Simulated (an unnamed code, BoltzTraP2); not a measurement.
## MgH2 (invented, CdI2 type): deformation potentials from strained cells

What does a small strain do to the gap and valleys of MgH2 (invented, CdI2 type)? The cell was relaxed beforehand at this level; its volume lies 23.3 % under that of the starting entry.

Method: DFT LDA, scalar-relativistic, plane waves, PAW, in the unnamed code.

## Step 1: The starting structure

The structure is trigonal, space group P-3m1 (No. 164). The conventional cell has a = 2.967 Å, b = 2.967 Å, c = 4.191 Å, α = 90.00°, β = 90.00°, γ = 120.00°. Nearest to Mg lie 6 H at 1.95 Å. Nearest to H lie 3 Mg at 1.95 Å. Farther neighbours are not listed.

## Step 2: Tight relaxation

The runs that follow take small differences, which need a base closer to rest than an ordinary relaxation gives.

The input, input.yaml:

```yaml
crystal:
  lattice:
    - [2.967286624, -2.857e-07, 0.0]
    - [-1.4836430645, 2.5697457395, 0.0]
    - [0.0, 0.0, 4.1909625729]
  atoms:
    - { symbol: Mg, position: [0.0, 0.0, 0.0] }
    - { symbol: H, position: [0.3333333333, 0.6666666667, 0.2229677045] }
    - { symbol: H, position: [0.6666666667, 0.3333333333, 0.7770322955] }
kpoints:
  mp_grid: { grid: [9, 9, 6] }
hamiltonian:
  xc: lda
scf:
  occupations: { method: fixed }
output:
  forces: true
  stress: true
  eigenvalues: true
relax:
  adjacent_minimum: "off"
  f_tol: 0.001
  max_steps: 60
  cell: { stress_tol: 0.01 }
```

Run with:

```console
dft run input.yaml --threads 2 --pin off --max-ram 5120MiB --backend cpu --events-out ev --progress --plain --runs-dir out
```

Numbers of over 12 decimals in the logs are rounded to 6 here.

The program printed:

```text
Engine: dft, aarch64-unknown-linux-gnu
Pseudopotentials: kind: paw
Pseudopotential: Mg, paw, valence charge 10, recommended cutoff 420 eV (normal), Mg.paw
Pseudopotential: H, paw, valence charge 1, recommended cutoff 420 eV (normal), H.paw
Functional definition: SPW92
  exchange = slater_x
  correlation = pw_c
Crystal: 3 atoms, lattice volume = 31.957 Å³
Basis set: ecut = 420 eV, 615 PW (Γ)
[...]
F+E_penalty+E_count = -1933.25030137 eV   max|allowed force component| = 5.686e-5 eV/Å   (the final SCF, on the basis selected at the relaxed cell)
  cell:  # Å, volume = 31.9169 Å³
    - [2.967316, -2.85747007017208e-7, -3.591961244422432e-19]
    - [-1.483658, 2.569771, 1.1973203260497358e-19]
    - [-5.07324614212762e-19, 0, 4.185645]
  atoms:
    - { symbol: Mg, position: [0, 0, 0] }
    - { symbol: H, position: [0.333333, 0.666667, 0.223328] }
    - { symbol: H, position: [0.666667, 0.333333, 0.776672] }
[key lines of the parts left out:]
SCF converged after 5 iterations
Free energy (F): -1933.250301 eV
Fermi energy:    1.508157 eV
P = ⅓ Tr σ = -0.0020 GPa (-0.020 kbar)
```

It took 3.1 s on 2 threads of Arm Neoverse V2, shared host; peak memory 0.27 GiB.

The steps of the relaxation:

```csv
step,energy less that of the first step (eV),largest force component (eV/Å),pressure (GPa),volume (Å³)
1,0.0000,0.0014,0.00,31.96
2,0.0000,0.0011,-0.01,31.94
3,0.0000,0.0006,0.00,31.93
4,0.0000,0.0001,0.00,31.92
5*,0.0000,0.0001,0.00,31.92
```

Relaxation steps marked * repeat the geometry before them on a plane-wave basis chosen anew for their cell, so energy and pressure can jump there.

The run keeps the 12 symmetry operations that it works with, so distortions that break them were not tested.

```
conventional cell, symmetrised  before  after  change
                         a (Å)   2.967  2.967  +0.0 %
                         b (Å)   2.967  2.967  +0.0 %
                         c (Å)   4.191  4.186  -0.1 %
              volume (Å³/atom)   10.65  10.64  -0.1 %
```

Final coordinates:

```cif
data_structure
_symmetry_space_group_name_H-M 'P 1'
_symmetry_Int_Tables_number 1
_cell_length_a 2.9673
_cell_length_b 2.9673
_cell_length_c 4.1856
_cell_angle_alpha 90.000
_cell_angle_beta 90.000
_cell_angle_gamma 120.000
_cell_volume 31.92
loop_
_atom_site_label
_atom_site_type_symbol
_atom_site_fract_x
_atom_site_fract_y
_atom_site_fract_z
_atom_site_occupancy
Mg1 Mg 0.00000 0.00000 0.00000 1
H2 H 0.33333 0.66667 0.22333 1
H3 H 0.66667 0.33333 0.77667 1
```

Numbers from this step:

| Property | Result |
| --- | --- |
| free energy | -1933.2503 eV |
| pressure | -0.002024 GPa |
| energy per atom | -644.4168 eV |
| volume per atom | 10.64 Å³ |
| VBM k | 0.1111, 0.2222, 0 |
| CBM k | 0, 0.4444, -0.3333 |
| gap on the ground-state mesh | 3.558 eV |
| direct gap on the ground-state mesh | 4.502 eV |

The cell shrank by 0.1 % in volume.

## Step 3: Curvature at the band edges

Central differences along 13 directions give the curvature at each extremum. Two step lengths are used, which the caption names.

The input, input.yaml:

```yaml
crystal:
  lattice:
    - [2.9673158605, -2.857e-07, 0.0]
    - [-1.4836576828, 2.5697710591, 0.0]
    - [0.0, 0.0, 4.1856447903]
  atoms:
    - { symbol: Mg, position: [0.0, 0.0, 0.0] }
    - { symbol: H, position: [0.3333333333, 0.6666666667, 0.2233277338] }
    - { symbol: H, position: [0.6666666667, 0.3333333333, 0.7766722662] }
kpoints:
  mp_grid: { grid: [9, 9, 6] }
hamiltonian:
  xc: lda
scf:
  occupations: { method: gaussian, width: 0.01 }
  n_extra_bands: 9
output:
  eigenvalues: true
  eigenstates:
    kpoints:
      - [0.0, 0.445876747, -0.386689822]
      - [0.003778104, 0.443987696, -0.386689822]
      - [0.0, 0.449148681, -0.386689822]
      - [0.0, 0.445876747, -0.381360494]
      - [0.002671523, 0.446854593, -0.386689822]
      - [0.002671523, 0.442227379, -0.386689822]
      - [0.002671523, 0.444540986, -0.382921418]
      - [0.002671523, 0.444540986, -0.390458227]
      [... 151 more points cut here ...]
checkpoint:
  read: start.run
  write: ck
  compress: false
  write_wavefunctions: false
  write_every: 100000
```

The program printed:

```text
[...]
Crystal: 3 atoms, lattice volume = 31.917 Å³
Basis set: ecut = 420 eV, 613 PW (Γ)
Bands: 15, of which v1, the nominal top of the filled ones, is band 6 counted from 1 (5 counted from 0)
Symmetry: 12 space group operations
[...]
k-points: 62 of 486
[...]
--- Band table (eV; the first three rows and the last of 62) ---
  k-point 0: bands = [... 2 lower, -38.9512, -38.9512, -5.2383, 0.8943, 6.5871, 14.4986, 16.1258, 16.1258, ... 5 higher]
  k-point 1: bands = [... 2 lower, -38.9512, -38.9512, -5.0712, 0.1651, 7.6808, 14.6021, 16.2219, 16.2219, ... 5 higher]
  k-point 2: bands = [... 2 lower, -38.9512, -38.9512, -4.6435, -1.0669, 9.9673, 14.4298, 16.1982, 16.4349, ... 5 higher]
  k-point 61: bands = [... 2 lower, -38.9931, -38.9931, 0.3406, 0.3406, 6.9057, 6.9057, 7.3386, 8.0407, ... 5 higher]
[key lines of the parts left out:]
SCF converged after 2 iterations
Free energy (F): -1933.250301 eV
Fermi energy:    3.287079 eV
```

Wall time 1.6 s (2 threads); peak memory 0.26 GiB; 2.9 s of CPU time.

This step gave:

- gap: 3.493 eV
- least direct gap at the extrema: 4.525 eV

Principal masses from central differences at 0.008 and 0.03 1/Å; none where several bands meet, where no mass tensor could be fitted or where the gap at the point is too small for a parabola. Band extrema:

```csv
band,point,k1,k2,k3,valleys in the zone,degeneracy,E - E_VBM (eV),direct gap there (eV),m1 (m_e),m2 (m_e),m3 (m_e),DOS mass of one valley (m_e),conductivity mass (m_e),non-parabolicity (1/eV)
conduction,"(0,0.45,-0.39)",0,0.4459,-0.3867,6,1,3.493,4.525,0.272,0.74,1.07,0.599,0.503,-
conduction,K,0.3333,0.3333,0,2,1,4.093,5.599,0.402,0.402,1.04,0.552,0.506,-
valence,Γ-K 0.55,0.184,0.1853,0,6,1,0,6.525,0.59,0.87,3.44,1.21,0.957,-
```

The refined gap is 3.493 eV, 65 meV under the value on the ground-state mesh, which misses an extremum.

## Step 4: Strained cell: uniform, +0.5 %

Uniform scaling of the cell gives the volume potentials and the stiffness against it.

The cell differs from the one that the last finished run ended in (a 2.967 → 2.982 Å, b 2.967 → 2.982 Å, c 4.186 → 4.207 Å).

The input, input.yaml:

```yaml
crystal:
  lattice:
    - [2.9821524398, -2.872e-07, 0.0]
    - [-1.4910759712, 2.5826199144, 0.0]
    - [0.0, 0.0, 4.2065730143]
  atoms:
    - { symbol: Mg, position: [0.0, 0.0, 0.0] }
    - { symbol: H, position: [0.3333333333, 0.6666666667, 0.2233277338] }
    - { symbol: H, position: [0.6666666667, 0.3333333333, 0.7766722662] }
kpoints:
  mp_grid: { grid: [9, 9, 4] }
hamiltonian:
  xc: lda
scf:
  occupations: { method: gaussian, width: 0.01 }
  n_extra_bands: 6
output:
  forces: true
  stress: true
  eigenvalues: true
  eigenstates:
    kpoints:
      - [-0.445876747, 0.445876747, 0.386689822]
      - [0.0, -0.445876747, 0.386689822]
      - [-0.445876747, 0.0, -0.386689822]
      - [0.333333333, 0.333333333, 0.0]
      - [-0.369244956, 0.185268753, 3.2941e-05]
      - [-0.183976203, -0.185268753, 3.2941e-05]
      - [-0.369244956, 0.183976203, -3.2941e-05]
      - [-0.183976203, 0.369244956, -3.2941e-05]
      - [-0.185268753, -0.183976203, -3.2941e-05]
      - [0.185268753, -0.369244956, -3.2941e-05]
  write_potential: true
  volumetric_format: npy
relax:
  adjacent_minimum: "off"
  f_tol: 0.002
  max_steps: 30
```

The program printed:

```text
[...]
k-point 42: bands = [... 2 lower, -39.1157, -39.1157, 0.2351, 0.2351, 6.8177, 6.8177, 7.1418, 7.9160, ... 2 higher]
--- Relaxed structure (3 steps of the walk, 3 accepted, 0 SCFs on fresh bases) ---
  F+E_penalty+E_count = -1933.24891711 eV   max|allowed force component| = 3.134e-4 eV/Å
  atoms:
    - { symbol: Mg, position: [0, 0, 0] }
    - { symbol: H, position: [0.333333, 0.666667, 0.221047] }
    - { symbol: H, position: [0.666667, 0.333333, 0.778953] }
[key lines of the parts left out:]
SCF converged after 4 iterations
Free energy (F): -1933.248917 eV
Fermi energy:    3.231849 eV
P = ⅓ Tr σ = -0.5124 GPa (-5.124 kbar)
```

Wall time 1.7 s (2 threads); peak memory 0.26 GiB.

Step by step:

```csv
step,energy less that of the first step (eV),largest force component (eV/Å)
1,0.0000,0.0376
2,-0.0002,0.0265
3,-0.0004,0.0003
```

The run keeps the 12 symmetry operations that it works with, so distortions that break them were not tested.

Final coordinates:

```xyz
3
Lattice="2.9822 0.0000 0.0000 -1.4911 2.5826 0.0000 0.0000 0.0000 4.2066" Properties=species:S:1:pos:R:3 pbc="T T T"
Mg    0.0000    0.0000    0.0000
H     0.0000    1.7217    0.9298
H     1.4911    0.8609    3.2767
```

A gap read on the k-mesh alone can miss the band edges.

From the run's Fermi level; bands 1 to 6 are filled. Levels at the listed points:

```
     k1       k2       k3  band 4 (eV)  band 5 (eV)  band 6 (eV)  band 7 (eV)  band 8 (eV)  band 9 (eV)
-0.4459   0.4459   0.3867       -42.32       -4.398       -2.815        1.693        3.462        9.671
      0  -0.4459   0.3867       -42.32       -4.398       -2.815        1.693        3.462        9.671
-0.4459        0  -0.3867       -42.32       -4.398       -2.815        1.693        3.462        9.671
 0.3333   0.3333        0       -42.35       -3.297       -3.297        2.253         5.79         5.79
-0.3692   0.1853        0       -42.32       -6.486       -1.796        4.691        4.717        6.414
 -0.184  -0.1853        0       -42.32       -6.486       -1.796        4.691        4.717        6.414
-0.3692    0.184        0       -42.32       -6.486       -1.796        4.691        4.717        6.414
 -0.184   0.3692        0       -42.32       -6.486       -1.796        4.691        4.717        6.414
-0.1853   -0.184        0       -42.32       -6.486       -1.796        4.691        4.717        6.414
 0.1853  -0.3692        0       -42.32       -6.486       -1.796        4.691        4.717        6.414
```

The pressure is -0.51 GPa.

## Step 5: Strained cell: uniform, -0.5 %

The opposite sign, so that central differences cancel the even orders.

The cell differs from the one that the last finished run ended in (a 2.982 → 2.952 Å, b 2.982 → 2.952 Å, c 4.207 → 4.165 Å).

Changes to input.yaml since step 4:

```diff
@@ -2,5 +2,5 @@
   lattice:
-    - [2.9821524398, -2.872e-07, 0.0]
-    - [-1.4910759712, 2.5826199144, 0.0]
-    - [0.0, 0.0, 4.2065730143]
+    - [2.9524792812, -2.843e-07, 0.0]
+    - [-1.4762393944, 2.5569222038, 0.0]
+    - [0.0, 0.0, 4.1647165664]
   atoms:
```

The program printed:

```text
[...]
Crystal: 3 atoms, lattice volume = 31.441 Å³
Basis set: ecut = 420 eV, 601 PW (Γ)
Bands: 12, of which v1, the nominal top of the filled ones, is band 6 counted from 1 (5 counted from 0)
Symmetry: 12 space group operations
[...]
k-points: 43 of 324
[...]
k-point 42: bands = [... 2 lower, -38.8677, -38.8677, 0.4487, 0.4487, 6.9974, 6.9974, 7.5397, 8.1683, ... 2 higher]
--- Relaxed structure (3 steps of the walk, 3 accepted, 0 SCFs on fresh bases) ---
  F+E_penalty+E_count = -1933.24885045 eV   max|allowed force component| = 2.699e-4 eV/Å
  atoms:
    - { symbol: Mg, position: [0, 0, 0.0] }
    - { symbol: H, position: [0.333333, 0.666667, 0.225508] }
    - { symbol: H, position: [0.666667, 0.333333, 0.774492] }
[key lines of the parts left out:]
SCF converged after 4 iterations
Free energy (F): -1933.248850 eV
Fermi energy:    3.445231 eV
P = ⅓ Tr σ = 0.5694 GPa (5.694 kbar)
```

Run time: 1.6 s. Hardware: 2 threads; peak memory 0.26 GiB; 2.8 s of CPU time.

Step by step:

```
step  energy less that of the first step (eV)  largest force component (eV/Å)
   1                                   0.0000                          0.0371
   2                                  -0.0002                          0.0216
   3                                  -0.0003                          0.0003
```

Forces are held to the 12 operations that the run works with; a distortion that breaks them can't arise in this run.

Final coordinates:

```xyz
3
Lattice="2.9525 0.0000 0.0000 -1.4762 2.5569 0.0000 0.0000 0.0000 4.1647" Properties=species:S:1:pos:R:3 pbc="T T T"
Mg    0.0000    0.0000    0.0000
H     0.0000    1.7046    0.9392
H     1.4762    0.8523    3.2255
```

From the run's Fermi level; bands 1 to 6 are filled. Levels at the listed points:

```
     k1       k2       k3  band 4 (eV)  band 5 (eV)  band 6 (eV)  band 7 (eV)  band 8 (eV)  band 9 (eV)
-0.4459   0.4459   0.3867       -42.28       -4.413        -2.85        1.691        3.462        9.893
      0  -0.4459   0.3867       -42.28       -4.413        -2.85        1.691        3.462        9.893
-0.4459        0  -0.3867       -42.28       -4.413        -2.85        1.691        3.462        9.893
 0.3333   0.3333        0       -42.31       -3.316       -3.316        2.331        5.832        5.832
-0.3692   0.1853        0       -42.28       -6.574       -1.804        4.757        4.797        6.487
 -0.184  -0.1853        0       -42.28       -6.574       -1.804        4.757        4.797        6.487
-0.3692    0.184        0       -42.28       -6.574       -1.804        4.757        4.797        6.487
 -0.184   0.3692        0       -42.28       -6.574       -1.804        4.757        4.797        6.487
-0.1853   -0.184        0       -42.28       -6.574       -1.804        4.757        4.797        6.487
 0.1853  -0.3692        0       -42.28       -6.574       -1.804        4.757        4.797        6.487
```

The pressure is 0.57 GPa.

## Step 6: Strained cell: along x, +0.5 %

A stretch along x gives the potentials and stresses for that axis.

The cell differs from the one that the last finished run ended in (a 2.952 → 2.982 Å, b 2.952 → 2.971 Å, c 4.165 → 4.186 Å).

Changes to input.yaml since step 5:

```diff
@@ -2,5 +2,5 @@
   lattice:
-    - [2.9524792812, -2.843e-07, 0.0]
-    - [-1.4762393944, 2.5569222038, 0.0]
-    - [0.0, 0.0, 4.1647165664]
+    - [2.9821524398, -2.857e-07, 0.0]
+    - [-1.4910759712, 2.5697710591, 0.0]
+    - [0.0, 0.0, 4.1856447903]
   atoms:
```

The program printed:

```text
[...]
k-point 94: bands = [... 2 lower, -39.0380, -39.0137, -1.6334, 0.3375, 6.1432, 8.3049, 10.0332, 10.6602, ... 2 higher]
--- Relaxed structure (3 steps of the walk, 3 accepted, 0 SCFs on fresh bases) ---
  F+E_penalty+E_count = -1933.24939815 eV   max|allowed force component| = 8.940e-5 eV/Å
  atoms:
    - { symbol: Mg, position: [0, 0, 0] }
    - { symbol: H, position: [0.333398, 0.666795, 0.222682] }
    - { symbol: H, position: [0.666602, 0.333205, 0.777318] }
[key lines of the parts left out:]
SCF converged after 4 iterations
Free energy (F): -1933.249398 eV
Fermi energy:    3.304877 eV
P = ⅓ Tr σ = -0.2371 GPa (-2.371 kbar)
```

It took 3 s on 2 threads; peak memory 0.29 GiB; 5.6 s of CPU time.

Hardly anything moved in the relaxation; the energy changed by under 0.2 meV an atom.

From the run's Fermi level; bands 1 to 6 are filled. Levels at the listed points:

| k1 | k2 | k3 | band 4 (eV) | band 5 (eV) | band 6 (eV) | band 7 (eV) | band 8 (eV) | band 9 (eV) |
| --- | --- | --- | --- | --- | --- | --- | --- | --- |
| -0.4459 | 0.4459 | 0.3867 | -42.31 | -4.41 | -2.834 | 1.675 | 3.442 | 9.755 |
| 0 | -0.4459 | 0.3867 | -42.31 | -4.383 | -2.811 | 1.714 | 3.487 | 9.685 |
| -0.4459 | 0 | -0.3867 | -42.31 | -4.41 | -2.834 | 1.675 | 3.442 | 9.755 |
| 0.3333 | 0.3333 | 0 | -42.34 | -3.318 | -3.296 | 2.262 | 5.808 | 5.823 |
| -0.3692 | 0.1853 | 0 | -42.31 | -6.525 | -1.796 | 4.705 | 4.733 | 6.43 |
| -0.184 | -0.1853 | 0 | -42.31 | -6.51 | -1.788 | 4.71 | 4.749 | 6.441 |
| -0.3692 | 0.184 | 0 | -42.31 | -6.525 | -1.796 | 4.705 | 4.733 | 6.43 |
| -0.184 | 0.3692 | 0 | -42.31 | -6.51 | -1.788 | 4.71 | 4.749 | 6.441 |
| -0.1853 | -0.184 | 0 | -42.31 | -6.511 | -1.788 | 4.696 | 4.763 | 6.442 |
| 0.1853 | -0.3692 | 0 | -42.31 | -6.511 | -1.788 | 4.696 | 4.763 | 6.442 |

## Step 7: Strained cell: along x, -0.5 %

The opposite sign, so that central differences cancel the even orders.

The cell differs from the one that the last finished run ended in (a 2.982 → 2.952 Å, b 2.971 → 2.964 Å, γ 120.1 → 119.9°).

Changes to input.yaml since step 6:

```diff
@@ -2,4 +2,4 @@
   lattice:
-    - [2.9821524398, -2.857e-07, 0.0]
-    - [-1.4910759712, 2.5697710591, 0.0]
+    - [2.9524792812, -2.857e-07, 0.0]
+    - [-1.4762393944, 2.5697710591, 0.0]
     - [0.0, 0.0, 4.1856447903]
```

The program printed:

```text
[...]
Crystal: 3 atoms, lattice volume = 31.757 Å³
Basis set: ecut = 420 eV, 605 PW (Γ)
Bands: 12, of which v1, the nominal top of the filled ones, is band 6 counted from 1 (5 counted from 0)
Symmetry: 4 space group operations
[...]
k-points: 95 of 324
[...]
k-point 94: bands = [... 2 lower, -38.9558, -38.9286, -1.5575, 0.3951, 6.2483, 8.4184, 10.1463, 10.7776, ... 2 higher]
--- Relaxed structure (3 steps of the walk, 3 accepted, 0 SCFs on fresh bases) ---
  F+E_penalty+E_count = -1933.24938090 eV   max|allowed force component| = 9.450e-5 eV/Å
  atoms:
    - { symbol: Mg, position: [0, 0, 0.0] }
    - { symbol: H, position: [0.333263, 0.666526, 0.223887] }
    - { symbol: H, position: [0.666737, 0.333474, 0.776113] }
[key lines of the parts left out:]
SCF converged after 4 iterations
Free energy (F): -1933.249381 eV
Fermi energy:    3.355878 eV
P = ⅓ Tr σ = 0.2683 GPa (2.683 kbar)
```

The job ended after 2.7 s (2 threads; peak memory 0.29 GiB).

No atom moved by 0.005 Å in the relaxation.

From the run's Fermi level; bands 1 to 6 are filled. Levels at the listed points:

```csv
k1,k2,k3,band 4 (eV),band 5 (eV),band 6 (eV),band 7 (eV),band 8 (eV),band 9 (eV)
-0.4459,0.4459,0.3867,-42.28,-4.387,-2.816,1.724,3.497,9.823
0,-0.4459,0.3867,-42.28,-4.414,-2.84,1.685,3.451,9.894
-0.4459,0,-0.3867,-42.28,-4.387,-2.816,1.724,3.497,9.823
0.3333,0.3333,0,-42.31,-3.303,-3.28,2.338,5.812,5.828
-0.3692,0.1853,0,-42.28,-6.519,-1.79,4.758,4.796,6.485
-0.184,-0.1853,0,-42.28,-6.534,-1.799,4.728,4.803,6.474
-0.3692,0.184,0,-42.28,-6.519,-1.79,4.758,4.796,6.485
-0.184,0.3692,0,-42.28,-6.534,-1.799,4.728,4.803,6.474
-0.1853,-0.184,0,-42.28,-6.534,-1.798,4.739,4.792,6.474
0.1853,-0.3692,0,-42.28,-6.534,-1.798,4.739,4.792,6.474
```

(Part 1 of 2 ends here.)

[Launcher and loader lines and one remark on files are left out of these logs.]

[Logs are printed without paths, hosts, clocks, repeated set-up lines and the standing remarks that a program may print on its own settings, such as how far it seeks lower states.]

[Hosts, paths, dates, database ids (printed as entryN), source tags and the programs' standing remarks are cut or masked in the printed files.]
